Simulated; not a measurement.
# The 1T-PbSeTe monolayer under a gate

Wanted: Fermi level and gate voltage of the 1T-PbSeTe monolayer as it is charged.

Calculated with an electronic-structure code; plane-wave DFT, PBE-D3(BJ), built-in PAW.

### Step 1. The starting structure

The cell holds 3 atoms: 1 Te, 1 Pb and 1 Se. Cell: a = 3.750 Å, b = 3.750 Å, c = 36.953 Å, α = 90.0°, β = 90.0°, γ = 120.0°. Vacuum lies along c.

### Step 2. Relaxing the slab

The starting cell is a guess, so the in-plane lattice and the atoms are relaxed first, with the slab cut off from its images along the normal.

Contents of input.yaml:

```yaml
crystal:
  lattice:
    - [3.749942, 0.0, 0.0]
    - [-1.874971, 3.2475450347, 0.0]
    - [0.0, 0.0, 36.9533331014]
  atoms:
    - { symbol: Te, position: [0.6666666667, 0.3333333333, 0.4600396926] }
    - { symbol: Pb, position: [0.0, 0.0, 0.5043278309] }
    - { symbol: Se, position: [0.3333333333, 0.6666666667, 0.5399603074] }
  periodic: [true, true, false]
kpoints:
  mp_grid: { grid: [12, 12, 1] }
hamiltonian:
  xc: pbe
  dispersion: d3bj
scf:
  occupations: { method: fermi_dirac, width: 0.05 }
  convergence: { dr2_threshold: 1.0e-09 }
relax:
  f_tol: 0.004
  max_steps: 90
  cell: {}
output:
  write_potential: true
  write_density: true
  volumetric_format: npy
```

Command:

```console
dft run input.yaml --threads 4 --pin off --max-ram 6144MiB --backend cpu --events-out ev --progress --plain --runs-dir out
```

Numbers of over 12 decimals in the logs are rounded to 6 here.

The program printed:

```text
Warning: relax.cell: scf.convergence.dr2_threshold = 1e-9 eV is looser than the 1.78796160008e-10 eV advised for a relaxation that steers and ends on the stress (1e-10 eV for each atom of the cell: 3, times the square of relax.cell.stress_2d_tol = 0.05 N/m over 13.0 Å (the atoms' height at the walk's start and 5 Å past either face), 3.860e-2 GPa, over a crystal's default 0.05). What an SCF threshold leaves in a stress goes as its square root, and in the free energy as the threshold itself, and one threshold admits the most on a small cell: [figures from the program's tests cut] Set scf.convergence.dr2_threshold to 1.78796160008e-10 eV or tighter. [rest of the remark cut]
Engine: dft, x86_64-unknown-linux-gnu
Pseudopotentials: kind: paw
Pseudopotential: Te, paw, valence charge 16, recommended cutoff 420 eV (normal), Te.paw
Pseudopotential: Pb, paw, valence charge 14, recommended cutoff 420 eV (normal), Pb.paw
Pseudopotential: Se, paw, valence charge 16, recommended cutoff 420 eV (normal), Se.paw
Functional definition: PBE
  parameter kappa = 0.804
  parameter beta = 0.066725
  exchange = pbe_x(kappa = kappa, mu = beta*pi^2/3)
  correlation = pbe_c(beta = beta)
Crystal: 3 atoms, lattice volume = 450.022 Å³
Basis set: ecut = 420 eV, 8835 PW (Γ), exchange–correlation on 54×54×500 points (8 copies of the dense FFT grid, shifted against one another)
Bands: 28, of which v1, the nominal top of the filled ones, is band 23 counted from 1 (22 counted from 0)
Symmetry: 6 space group operations
Space group: P3m1 (ITA 156), of the structure as read, at distance tolerance 7.7e-5 Å
k-points: 19 of 144 (time reversal used)
Non-local potential: Te, projectors of the file, l = 0: 2, l = 1: 2, l = 2: 2, l = 3: 2
Non-local potential: Pb, projectors of the file, l = 0: 2, l = 1: 2, l = 2: 2, l = 3: 2
Non-local potential: Se, projectors of the file, l = 0: 2, l = 1: 2, l = 2: 3, l = 3: 1
PAW form: soft (Blöchl's): semilocal exchange-correlation on the pseudo side does not see the compensation charge
PAW one-centre angular grid: Te, 590 points (default); XC on 64 Gauss nodes
PAW one-centre angular grid: Pb, 590 points (default); XC on 64 Gauss nodes
PAW one-centre angular grid: Se, 590 points (default); XC on 64 Gauss nodes
Initial density: superposition of atomic densities (neutral atoms: chi_scale 0, normalization atom), corrected by the library's trained network
Initial wavefunctions: pseudopotential atomic-orbital guess
Functional: x = pbe(κ = 0.804, μ = 0.219515), c = pbe(β = 0.066725)
SCF iter   1: F=—  HF=-24353.794039 eV  |F-HF|=—  |Δ(HF+E_count)|=         —  Δρ=1.05e-3  dr2=8.45e-3  ethr=1.77e-3  ⟨swp⟩=19.8  Hψ=4983  notcnv=0
preconditioner: auto → LDOS  [metal: Δε(μ)=0.111 eV  Ē_g=14.624 eV  σ=0.050 eV  W_gap=0.44  n_scr=20 (ndim 8)  ℏωp=8.9 eV  f_vac=0.809  D(μ)=1.01/eV (n_scr^D=6)  β→1.0]
SCF iter   2: F=—  HF=-24353.799272 eV  |F-HF|=—  |Δ(HF+E_count)|=   5.23e-3  Δρ=5.48e-4  dr2=3.77e-3  ethr=1.84e-5  ⟨swp⟩=4.6  Hψ=1765  notcnv=0  defer=4
SCF iter   3: F=—  HF=-24353.798565 eV  |F-HF|=—  |Δ(HF+E_count)|=   7.06e-4  Δρ=2.43e-4  dr2=7.18e-4  ethr=8.20e-6  ⟨swp⟩=2.9  Hψ=1039  notcnv=0  defer=4
SCF iter   4: F=—  HF=-24353.798444 eV  |F-HF|=—  |Δ(HF+E_count)|=   1.21e-4  Δρ=4.75e-5  dr2=1.92e-5  ethr=1.56e-6  ⟨swp⟩=2.8  Hψ=1012  notcnv=0  defer=4
SCF iter   5: F=—  HF=-24353.798417 eV  |F-HF|=—  |Δ(HF+E_count)|=   2.68e-5  Δρ=1.37e-5  dr2=1.33e-6  ethr=4.18e-8  ⟨swp⟩=3.3  Hψ=1161  notcnv=0  defer=4
SCF iter   6: F=—  HF=-24353.798399 eV  |F-HF|=—  |Δ(HF+E_count)|=   1.78e-5  Δρ=3.79e-6  dr2=4.51e-8  ethr=2.90e-9  ⟨swp⟩=3.2  Hψ=1200  notcnv=0  defer=4
SCF iter   7: F=—  HF=-24353.798399 eV  |F-HF|=—  |Δ(HF+E_count)|=   1.87e-7  Δρ=1.33e-6  dr2=2.37e-8  ethr=9.80e-11  ⟨swp⟩=4.7  Hψ=1504  notcnv=0  defer=4
SCF iter   8: F=—  HF=-24353.798399 eV  |F-HF|=—  |Δ(HF+E_count)|=   1.90e-9  Δρ=4.71e-7  dr2=1.80e-9  ethr=5.14e-11  ⟨swp⟩=2.2  Hψ=766  notcnv=0  defer=4
SCF iter   9: F=-24353.798399 eV  HF=-24353.798399 eV  |F-HF|=2.18e-9  |Δ(HF+E_count)|=   5.17e-9  Δρ=1.18e-7  dr2=1.59e-10  ethr=2.17e-12  ⟨swp⟩=12.2  Hψ=4043  notcnv=0
SCF 1 converged in 9 iterations: F = -24353.798399 eV  dr2 = 1.59e-10
  greatest PAW one-centre occupation: 1.000 electrons in one spin orbital (limit 2), on the Se atom at site 2 (counted from 0), in its partial waves of l = 2
relax step   1: F+E_penalty+E_count = -24353.79839944 eV  Δ(F+E_penalty+E_count) = +0.000e0 eV  max|allowed force component| = 5.171e0 eV/Å  Δτ_max = 0.0000 Å  P = +18.102 N/m  Ω = 450.022 Å³  fix = [c, alpha, beta]  reactions: c +0.000 N/m  (9 SCF iters, accepted)
Crystal: 3 atoms, lattice volume = 457.762 Å³
Basis set: ecut = 420 eV, 8979 PW (Γ), exchange–correlation on 54×54×500 points (8 copies of the dense FFT grid, shifted against one another)
Initial density: handed on by an earlier stage of this run
Initial wavefunctions: those handed on with the density
iter 1 solved again at ethr=1.85e-4 eV; its pass at ethr=3.10e-3 eV (dr2=8.50e-2 eV) is discarded
SCF iter   1: F=—  HF=-24355.368119 eV  |F-HF|=—  |Δ(HF+E_count)|=         —  Δρ=3.57e-3  dr2=8.48e-2  ethr=1.85e-4  ⟨swp⟩=2.9  Hψ=4059  notcnv=0
preconditioner: auto → LDOS  [metal: Δε(μ)=0.084 eV  Ē_g=14.063 eV  σ=0.050 eV  W_gap=0.40  n_scr=20 (ndim 8)  ℏωp=8.8 eV  f_vac=0.798  D(μ)=1.77/eV (n_scr^D=8)  β→1.0]
SCF iter   2: F=—  HF=-24355.356717 eV  |F-HF|=—  |Δ(HF+E_count)|=   1.14e-2  Δρ=1.28e-3  dr2=6.76e-3  ethr=1.84e-4  ⟨swp⟩=5.0  Hψ=1459  notcnv=0
SCF iter   3: F=—  HF=-24355.355734 eV  |F-HF|=—  |Δ(HF+E_count)|=   9.83e-4  Δρ=5.32e-4  dr2=2.50e-3  ethr=1.47e-5  ⟨swp⟩=2.8  Hψ=1212  notcnv=0
SCF iter   4: F=—  HF=-24355.355090 eV  |F-HF|=—  |Δ(HF+E_count)|=   6.45e-4  Δρ=1.69e-4  dr2=3.71e-4  ethr=5.43e-6  ⟨swp⟩=2.8  Hψ=1168  notcnv=0
SCF iter   5: F=—  HF=-24355.355014 eV  |F-HF|=—  |Δ(HF+E_count)|=   7.59e-5  Δρ=6.21e-5  dr2=3.64e-5  ethr=8.06e-7  ⟨swp⟩=3.0  Hψ=1121  notcnv=0
SCF iter   6: F=—  HF=-24355.355003 eV  |F-HF|=—  |Δ(HF+E_count)|=   1.04e-5  Δρ=1.52e-5  dr2=3.55e-6  ethr=7.90e-8  ⟨swp⟩=3.4  Hψ=1180  notcnv=0
SCF iter   7: F=—  HF=-24355.354985 eV  |F-HF|=—  |Δ(HF+E_count)|=   1.82e-5  Δρ=2.87e-6  dr2=3.97e-8  ethr=7.72e-9  ⟨swp⟩=3.4  Hψ=986  notcnv=0
SCF iter   8: F=—  HF=-24355.354985 eV  |F-HF|=—  |Δ(HF+E_count)|=   1.50e-7  Δρ=7.80e-7  dr2=2.58e-9  ethr=8.62e-11  ⟨swp⟩=3.4  Hψ=1273  notcnv=0
SCF iter   9: F=-24355.354985 eV  HF=-24355.354985 eV  |F-HF|=4.95e-9  |Δ(HF+E_count)|=   2.53e-8  Δρ=2.18e-7  dr2=2.06e-10  ethr=2.17e-12  ⟨swp⟩=12.2  Hψ=4077  notcnv=0
SCF 2 converged in 9 iterations: F = -24355.354985 eV  dr2 = 2.06e-10
[...]
[... from here on, the SCF cycles and remarks between the steps are left out ...]
relax step   4: F+E_penalty+E_count = -24356.06832891 eV  Δ(F+E_penalty+E_count) = -1.191e-1 eV  max|allowed force component| = 3.031e-1 eV/Å  Δτ_max = 0.0562 Å  P = +0.947 N/m  Ω = 498.726 Å³  energy of the carried Pulay correction = -1.262e-3 eV  fix = [c, alpha, beta]  reactions: c +0.000 N/m  (8 SCF iters, accepted)
relax step   5: F+E_penalty+E_count = -24356.08866969 eV  Δ(F+E_penalty+E_count) = -2.034e-2 eV  max|allowed force component| = 1.288e-1 eV/Å  Δτ_max = 0.0745 Å  P = -0.251 N/m  Ω = 503.854 Å³  energy of the carried Pulay correction = -1.388e-3 eV  fix = [c, alpha, beta]  reactions: c -0.000 N/m  (10 SCF iters, accepted)
relax step   6: F+E_penalty+E_count = -24356.09321290 eV  Δ(F+E_penalty+E_count) = -4.543e-3 eV  max|allowed force component| = 1.274e-1 eV/Å  Δτ_max = 0.0433 Å  P = -0.336 N/m  Ω = 500.471 Å³  energy of the carried Pulay correction = -1.305e-3 eV  fix = [c, alpha, beta]  reactions: c -0.000 N/m  (10 SCF iters, accepted)
relax step   7: F+E_penalty+E_count = -24356.09930268 eV  Δ(F+E_penalty+E_count) = -6.090e-3 eV  max|allowed force component| = 2.184e-1 eV/Å  Δτ_max = 0.0755 Å  P = -0.289 N/m  Ω = 490.921 Å³  energy of the carried Pulay correction = -1.069e-3 eV  fix = [c, alpha, beta]  reactions: c -0.000 N/m  (9 SCF iters, accepted)
relax step   8: F+E_penalty+E_count = -24356.10423667 eV  Δ(F+E_penalty+E_count) = -4.934e-3 eV  max|allowed force component| = 7.210e-2 eV/Å  Δτ_max = 0.0217 Å  P = -0.137 N/m  Ω = 485.093 Å³  energy of the carried Pulay correction = -9.221e-4 eV  fix = [c, alpha, beta]  reactions: c -0.000 N/m  (8 SCF iters, accepted)
relax step   9: F+E_penalty+E_count = -24356.10480781 eV  Δ(F+E_penalty+E_count) = -5.711e-4 eV  max|allowed force component| = 2.383e-2 eV/Å  Δτ_max = 0.0156 Å  P = +0.046 N/m  Ω = 483.190 Å³  energy of the carried Pulay correction = -8.738e-4 eV  fix = [c, alpha, beta]  reactions: c +0.000 N/m  (8 SCF iters, accepted)
relax step  10: F+E_penalty+E_count = -24356.10497854 eV  Δ(F+E_penalty+E_count) = -1.707e-4 eV  max|allowed force component| = 1.201e-3 eV/Å  Δτ_max = 0.0100 Å  P = -0.005 N/m  Ω = 483.000 Å³  energy of the carried Pulay correction = -8.690e-4 eV  fix = [c, alpha, beta]  reactions: c -0.000 N/m  (7 SCF iters, accepted)
Initial wavefunctions: pseudopotential atomic-orbital guess (no wavefunctions were taken with the density)
iter 1 solved again at ethr=2.38e-6 eV; its pass at ethr=3.10e-3 eV (dr2=1.09e-3 eV) is discarded
SCF iter   1: F=—  HF=-24356.093811 eV  |F-HF|=—  |Δ(HF+E_count)|=         —  Δρ=2.45e-4  dr2=8.81e-6  ethr=2.38e-6  ⟨swp⟩=4.4  Hψ=5329  notcnv=0
eigensolver tolerance schedule: the retry pair's looser diagonalisation over-reported the residual by 123.04 of it (diagonalisation noise at 0.10 of the residual, at the tolerance the schedule requests for it); recorded, not acted on — ethr = c·dr2/N_el stays at c = 1.0e-1
preconditioner: auto → LDOS  [metal: Δε(μ)=0.057 eV  Ē_g=13.042 eV  σ=0.050 eV  W_gap=0.28  n_scr=20 (ndim 8)  ℏωp=8.6 eV  f_vac=0.782  D(μ)=3.16/eV (n_scr^D=12)  β→1.0]
SCF iter   2: F=—  HF=-24356.105701 eV  |F-HF|=—  |Δ(HF+E_count)|=   1.19e-2  Δρ=8.96e-6  dr2=1.67e-6  ethr=1.92e-8  ⟨swp⟩=4.2  Hψ=1432  notcnv=0
SCF iter   3: F=—  HF=-24356.105663 eV  |F-HF|=—  |Δ(HF+E_count)|=   3.76e-5  Δρ=5.14e-6  dr2=1.87e-7  ethr=3.64e-9  ⟨swp⟩=2.9  Hψ=1037  notcnv=0
SCF iter   4: F=—  HF=-24356.105681 eV  |F-HF|=—  |Δ(HF+E_count)|=   1.71e-5  Δρ=2.35e-6  dr2=9.20e-8  ethr=4.07e-10  ⟨swp⟩=3.0  Hψ=1153  notcnv=0
SCF iter   5: F=—  HF=-24356.105680 eV  |F-HF|=—  |Δ(HF+E_count)|=   6.70e-7  Δρ=7.03e-7  dr2=8.98e-9  ethr=2.00e-10  ⟨swp⟩=2.1  Hψ=1036  notcnv=0
SCF iter   6: F=—  HF=-24356.105681 eV  |F-HF|=—  |Δ(HF+E_count)|=   6.81e-7  Δρ=4.65e-7  dr2=4.08e-9  ethr=1.95e-11  ⟨swp⟩=3.3  Hψ=1087  notcnv=0
SCF iter   7: F=-24356.105681 eV  HF=-24356.105681 eV  |F-HF|=3.71e-8  |Δ(HF+E_count)|=   1.01e-7  Δρ=1.25e-7  dr2=3.32e-10  ethr=2.17e-12  ⟨swp⟩=14.6  Hψ=4188  notcnv=0
SCF 11 converged in 7 iterations: F = -24356.105681 eV  dr2 = 3.32e-10
relax step  11: F+E_penalty+E_count = -24356.10568067 eV  Δ(F+E_penalty+E_count) = -7.021e-4 eV  max|allowed force component| = 1.123e-3 eV/Å  Δτ_max = 0.0000 Å  P = -0.011 N/m  Ω = 483.000 Å³  fix = [c, alpha, beta]  reactions: c -0.000 N/m  stress off target by 1.06e-2 N/m on what of the cell is left free  SCF on the basis re-selected at this cell (its energy is not comparable with the rows above)  (7 SCF iters)
basis re-selected at this cell: Δ(F+E_penalty+E_count) = -7.021e-4 eV, ΔP = -0.005 N/m vs the last step (what re-selecting the basis moved, of the pressure what is left beyond the Pulay correction that the steps carried, after the strain that the cell walked since its last selection, with what the two solves' SCF thresholds leave and, on support functions, any second-order correction that the steps lacked; it is no m [...]
WARN: The input density's exchange-correlation potential varies sharply where the density is thin. Do not read a vacuum level from v_tot or v_xc, or from such a field of the output density. On a cell that repeats whose density bears no net charge and no dipole along the vacuum's axis use v_es (v_loc + v_h of the components); under efield.dipole_correction with no amplitude use v_es + v_field, which holds any external [...]
SCF converged after 7 iterations
Free energy (F): -24356.105681 eV
Harris-Foulkes:  -24356.105681 eV  (|F-HF|=3.71e-8)
Internal energy: -24356.079768 eV  (E = F + TS)
E sigma→0 (E₀):  -24356.092724 eV
Entropy (-TS):   -0.025913 eV (-8.638 meV/atom)
Fermi energy:    -5.393794 eV
--- Per-component energies (eV) ---
  E_band       = -1327.750319
  E_kinetic    = 586.605801
  E_local      = -110766.297195  (includes V_loc(G=0)·N_el)
  E_nonlocal   = -555.216555
  E_hartree    = 55118.932721
  E_xc         = -447.261105
  E_vxc        = -332.112919  (∫ρ·V_xc dr)
  E_paw        = -16980.979503  (= ΣΔE_a)
  E_vpaw       = -498.592890  (= ΣTr[D̂ρ^β])
  E_aug_tail   = -0.000736  (compensation charges beyond the density's cutoff)
  E_ewald      = 48688.961032
  E_disp       = -0.824228  (pairwise vdW)
  E_smearing   = -0.025913  (= −TS)
  E_closure    = 0.000000  (closes the sum)
  Σ components = -24356.105681   (vs F -24356.105681, Δ=0.00e0)
--- Forces (eV/Å), atoms counted from 1 ---
  atom   1  Te     0.00000000     0.00000000     0.00112366
  atom   2  Pb     0.00000000     0.00000000    -0.00108351
  atom   3  Se     0.00000000    -0.00000000    -0.00003940
  max |Σ_I F_I| component: 7.43e-7 eV/Å
--- 2D stress c σ (N/m, compression-positive) ---
       -0.010609       0.000000      -0.000000
        0.000000      -0.010609       0.000000
       -0.000000       0.000000      -0.000000
  P = ½ c Tr σ = -0.0106 N/m
--- Band table (eV; the first three rows and the last of 19) ---
  k-point 0: bands = [... 19 lower, -5.8275, -5.8275, -5.1092, -4.4479, -4.4479, -2.0278, -0.7952, -0.7952, ... 1 higher]
  k-point 1: bands = [... 19 lower, -6.3875, -5.9271, -5.1527, -4.6197, -4.5424, -1.7070, -1.2269, -0.7158, ... 1 higher]
  k-point 2: bands = [... 19 lower, -7.1342, -6.1820, -6.0700, -4.7706, -4.5871, -1.9969, -0.9435, -0.5853, ... 1 higher]
  k-point 18: bands = [... 19 lower, -8.5360, -8.4891, -7.0232, -6.4412, -5.7572, -2.0666, -1.9633, -0.4600, ... 1 higher]
  the weakly bound empty levels are not read free of the cell's end (no_gap_told)
--- Relaxed structure (10 steps of the walk, 10 accepted, 1 SCFs on fresh bases) ---
  F+E_penalty+E_count = -24356.10568067 eV   max|allowed force component| = 1.123e-3 eV/Å   (the final SCF, on the basis selected at the relaxed cell)
  cell:  # Å, volume = 482.9997 Å³
    - [3.884913, 9.989880936428399e-18, 0]
    - [-1.942457, 3.364434, 0]
    - [0, 0, 36.9533331014]
  atoms:
    - { symbol: Te, position: [0.666667, 0.333333, 0.444322] }
    - { symbol: Pb, position: [0, 0, 0.507285] }
    - { symbol: Se, position: [0.333333, 0.666667, 0.552721] }
```

Wall time 64 s (4 threads of Intel Xeon Platinum 8375C at 2.90GHz (Ice Lake), shared host); peak memory 0.97 GiB.

Relaxation path:

```
step  energy less that of the first step (eV)  largest force component (eV/Å)  volume (Å³)
   1                                   0.0000                          5.1709       450.02
   2                                  -1.5566                          2.3844       457.76
   3                                  -2.1509                          0.8367       479.89
   4                                  -2.2699                          0.3031       498.73
   5                                  -2.2903                          0.1288       503.85
   6                                  -2.2948                          0.1274       500.47
   7                                  -2.3009                          0.2184       490.92
   8                                  -2.3058                          0.0721       485.09
   9                                  -2.3064                          0.0238       483.19
  10                                  -2.3066                          0.0012       483.00
 11*                                  -2.3073                          0.0011       483.00
```

Relaxation steps marked * repeat the geometry before them on a plane-wave basis chosen anew for their cell, so energy and pressure can jump there.

The run keeps the 6 symmetry operations that it works with, so distortions that break them were not tested.

```
cell as run  before  after  change
      a (Å)   3.750  3.885  +3.6 %
      b (Å)   3.750  3.885  +3.6 %
```

The atoms that moved most (Å, along periodic axes as changes of fractional coordinates times the final cell, across vacuum about the mean position):

```
atom     dx     dy      dz  length
 Te1  0.000  0.000  -0.581   0.581
 Se3  0.000  0.000   0.472   0.472
 Pb2  0.000  0.000   0.109   0.109
```

Final coordinates:

```
Te Pb Se
1.0
     3.88491    0.00000    0.00000
    -1.94246    3.36443    0.00000
     0.00000    0.00000   36.95333
Te Pb Se
1 1 1
Direct
  0.66667 0.33333 0.44432
  0.00000 0.00000 0.50729
  0.33333 0.66667 0.55272
```

Numbers from this step:

```yaml
energy_at_zero_smearing: -24356.0927 eV
```

The lattice constant a goes from 3.750 to 3.885 Å.

[end of part 1 of 3]

[Logs are printed without paths, hosts, clocks, repeated set-up lines and the standing remarks that a program may print on its own settings, such as how far it seeks lower states.]

[Hosts, paths, dates, database ids (printed as entryN), source tags and the programs' standing remarks are cut or masked in the printed files.]

[Maps of the electrostatic potential energy from the program leave out the sawtooth potential of an applied field or a dipole correction, so their vacuum need not be flat; planar profiles and work functions include it.]
